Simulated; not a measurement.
# Calculated records

```cif
data_mo2sno
_symmetry_space_group_name_H-M 'P 1'
_symmetry_Int_Tables_number 1
_cell_length_a 2.9197
_cell_length_b 2.9197
_cell_length_c 30.7360
_cell_angle_alpha 90.000
_cell_angle_beta 90.000
_cell_angle_gamma 120.000
_cell_volume 226.91
loop_
_atom_site_label
_atom_site_type_symbol
_atom_site_fract_x
_atom_site_fract_y
_atom_site_fract_z
_atom_site_occupancy
S1 S 0.33333 0.66667 0.27655 1
Mo2 Mo 0.66667 0.33333 0.32990 1
N3 N 0.00000 0.00000 0.37622 1
Mo4 Mo 0.33333 0.66667 0.41816 1
O5 O 0.66667 0.33333 0.45559 1
S6 S 0.33333 0.66667 0.54503 1
Mo7 Mo 0.66667 0.33333 0.59848 1
N8 N 0.00000 0.00000 0.64476 1
Mo9 Mo 0.33333 0.66667 0.68676 1
O10 O 0.66667 0.33333 0.72345 1
_calc_subject 'Simulated STM of Mo2NOS MXene, 2 layers, AA'
_calc_method 'plane-wave DFT, LDA, built-in PAW; Tersoff-Hamann images (and 1 further level or step)'
_calc_program 'unnamed code'
_calc_settings_of_one_run 'cutoff 420 eV, 24×24×1 k-mesh, Fermi-Dirac occupations, smearing width 0.05 eV, surface Mo2NOS MXene, 2 layers, AA, biases (-1.2, -2, -2.8, 1.2, 2, 2.8) V, heights (3, 4.5) Å'
_calc_cost '4 runs, 7.1 min in all on 4 threads of Arm Neoverse V2, shared host (the runs of this entry)'
_calc_notes 'The program’s warnings: published levels not confirmed and xc potential rough in thin density. The first relaxation ran with spin and lost its moment, and the later runs have none; other magnetic states were not tried. Spin-orbit coupling is left out, which matters for the bands of elements this heavy. The MXene’s terminations sit over the metal atoms of its far layer; the site over carbon or nitrogen, which some compounds prefer, was not run.'
_calc_work_function '6.52 eV'
_calc_filled_states_sample_bias_minus_1p2_v_setpoint_the_mean_density_at_3_a 'corrugation 0.18 Å, highest over O'
_calc_filled_states_sample_bias_minus_1p2_v_setpoint_the_mean_density_at_4p5_a 'corrugation 0.046 Å, highest over O'
_calc_filled_states_sample_bias_minus_2_v_setpoint_the_mean_density_at_3_a 'corrugation 0.20 Å, highest over O'
_calc_filled_states_sample_bias_minus_2_v_setpoint_the_mean_density_at_4p5_a 'corrugation 0.050 Å, highest over O'
_calc_filled_states_sample_bias_minus_2p8_v_setpoint_the_mean_density_at_3_a 'corrugation 0.20 Å, highest over O'
_calc_filled_states_sample_bias_minus_2p8_v_setpoint_the_mean_density_at_4p5_a 'corrugation 0.050 Å, highest over O'
_calc_empty_states_sample_bias_plus_1p2_v_setpoint_the_mean_density_at_3_a 'corrugation 0.19 Å, highest over O'
_calc_empty_states_sample_bias_plus_1p2_v_setpoint_the_mean_density_at_4p5_a 'corrugation 0.039 Å, highest over O'
_calc_empty_states_sample_bias_plus_2_v_setpoint_the_mean_density_at_3_a 'corrugation 0.19 Å, highest over O'
_calc_empty_states_sample_bias_plus_2_v_setpoint_the_mean_density_at_4p5_a 'corrugation 0.042 Å, highest over O'
_calc_empty_states_sample_bias_plus_2p8_v_setpoint_the_mean_density_at_3_a 'corrugation 0.12 Å, highest over O'
_calc_empty_states_sample_bias_plus_2p8_v_setpoint_the_mean_density_at_4p5_a 'corrugation 0.020 Å, highest over O'
```

[Logs are printed without paths, hosts, clocks, repeated set-up lines and the standing remarks that a program may print on its own settings, such as how far it seeks lower states.]

[Hosts, paths, dates, database ids (printed as entryN), source tags and the programs' standing remarks are cut or masked in the printed files.]
